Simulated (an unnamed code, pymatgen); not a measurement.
**BeCu2O2: how the pattern answers strain component xx**

Space group Cm (no. 8), a = 4.7047 Å, b = 3.5758 Å, c = 6.1863 Å, β = 107.82°.

```
site  atom       x    y       z
  2a    Cu  0.4691    0  0.5478
  2a    Cu  0.0432    0  0.8131
  2a     O  0.6110    0  0.8899
  2a     O  0.8540  1/2  0.2317
  2a    Be  0.1512  1/2  0.1555
```

The structure is made up (other elements in a known structure type) and was relaxed with DFT (PBEsol) in that symmetry; it need not be stable.

Simulated with pymatgen: kinematic powder X-ray diffraction, neutral independent atoms without anomalous dispersion, Lorentz-polarisation factor of an unpolarised beam without monochromator; no thermal factor.

Radiation: X-rays of λ = 0.4959 Å; lines of intensity 0.5 or more. The frame has x along a, y in the ab plane and z along c*. The series: strain component xx, fractional coordinates held.

Lines within 0.002° are merged and each list is scaled to its strongest, cut at its first lines and, in the strained lists, at 1. Unstrained pattern:

| 2θ (°) | d (Å) | I | hkl |
| --- | --- | --- | --- |
| 4.826 | 5.8896 | 100.0 | 001 |
| 9.660 | 2.9448 | 1.3 | 002 |
| 10.181 | 2.7945 | 10.8 | 110 |
| 10.403 | 2.7350 | 38.2 | 1 1 -1 |
| 12.080 | 2.3565 | 44.4 | 111 |
| 12.138 | 2.3452 | 51.0 | 2 0 -1 |
| 12.636 | 2.2532 | 46.0 | 1 1 -2 |
| 12.713 | 2.2395 | 26.4 | 200 |
| 13.415 | 2.1228 | 2.8 | 2 0 -2 |
| 14.511 | 1.9632 | 23.2 | 003 |
| 14.931 | 1.9083 | 1.0 | 201 |
| 15.340 | 1.8577 | 38.0 | 112 |
| 15.943 | 1.7879 | 28.2 | 020 |
| 16.073 | 1.7735 | 24.9 | 1 1 -3 |
| 16.117 | 1.7687 | 3.0 | 2 0 -3 |
| 16.667 | 1.7108 | 9.9 | 021 |

Strain -0.01: cell a = 4.6577 Å, b = 3.5758 Å, c = 6.1805 Å, α = 90.00°, β = 107.65°, γ = 90.00°; space group Cm.

```csv
2θ (°),I,hkl
4.826,100.0,001
9.660,1.3,002
10.217,10.7,110
10.439,37.9,1 1 -1
12.110,44.1,111
12.260,49.6,2 0 -1
12.665,45.7,1 1 -2
12.830,25.7,200
13.526,2.7,2 0 -2
14.511,23.2,003
15.365,37.9,112
15.943,28.2,020
16.097,24.8,1 1 -3
16.210,2.9,2 0 -3
16.667,9.9,021
```

Strain -0.03: cell a = 4.5636 Å, b = 3.5758 Å, c = 6.1692 Å, α = 90.00°, β = 107.31°, γ = 90.00°; space group Cm.

```tsv
2θ (°)	I	hkl
4.826	100.0	001
9.660	1.3	002
10.293	10.5	110
10.513	37.2	1 1 -1
12.175	43.5	111
12.513	46.8	2 0 -1
12.727	45.2	1 1 -2
13.071	24.4	200
13.756	2.6	2 0 -2
14.511	23.2	003
15.416	37.5	112
15.943	28.2	020
16.145	24.6	1 1 -3
16.403	2.8	2 0 -3
16.667	9.9	021
```

At strain -0.03, 001 at 4.826° hardly moves; 2 0 -1 at 12.138° moves to 12.513°; 1 1 -2 at 12.636° moves to 12.727°; 111 at 12.080° moves to 12.175°. The space group is kept, so lines move without splitting. A line shifts by Δ(2θ) = −2 tan θ Δd/d, more at high angle for equal Δd/d.

Measured cost of this study's runs, whether or not they are used above (BeCu2O2), all on 4 threads of Arm Neoverse V2, shared host:

| program | run | level | atoms | k-mesh | cutoff | runs | wall time |
| --- | --- | --- | --- | --- | --- | --- | --- |
| pymatgen | X-ray powder pattern | – | – | – | – | 3 | 1.1 s each |
| unnamed code | cell relaxation | PBEsol, spin-polarised | 5 | 9×9×5 | 420 eV | 1 | 3.7 min |

[Logs are printed without paths, hosts, clocks, repeated set-up lines and the standing remarks that a program may print on its own settings, such as how far it seeks lower states.]

[A formula made up here can match a known compound.]
